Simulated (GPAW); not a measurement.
Computed results, one entry a study.

BN in line between two W chains: transmission at several levels. The cell holds 16 atoms: 14 W, 1 B and 1 N. Its edges and angles: a = 9.000 Å, b = 9.000 Å, c = 34.125 Å, α = 90.0°, β = 90.0°, γ = 90.0°. Regions: left lead, 7 atoms (7 W); channel, 2 atoms (1 B and 1 N); right lead, 7 atoms (7 W). Vacuum lies along a and b. The structure is stacked along c, and the current runs across the ab planes. The calculation used GPAW LCAO, PAW setups; Landauer transmission from Green's functions with principal layers (ASE), zero bias (and 1 further level or step) in GPAW 26.7.0, with DZP basis, PBE, grid spacing 0.18 Å, smearing width 0.1 eV, energies (-2, 2, 0.05) eV, broadening 0.0001 eV, 1×1×3 SCF mesh, 10 k-points along the leads, period 11.25 Å, temperature 200 K, bias (0.1, 0.2, 0.5, 1, 1.5, 2) V in one of its runs. The conductance is 1.48 G₀ and the transmission at the Fermi level, mean of the spins is 1.48. It took 6 runs, 21 min in all on 1 thread of Arm Neoverse V2, shared host (the runs of this entry). In the dzp basis the junction conducts 1.48 G₀ at 200 K, with T = 1.48 a spin at the Fermi level; the sz basis reaches that conductance within 10 %. At the Fermi level the three most open eigenchannels pass 0.71, 0.71 and 0.069. The geometry was built from estimated bond lengths and not relaxed, so the numbers describe this model structure. The run had no spin polarisation, so a magnetic state, which chains and small molecules with open shells often have, wasn't tested. Spin-orbit coupling is left out, which matters for the heavy atoms here. The currents use the zero-bias T(E) throughout, which holds only while the bias is small against the distance to the nearest feature.

[Hosts, paths, dates, database ids (printed as entryN), source tags and the programs' standing remarks are cut or masked in the printed files.]
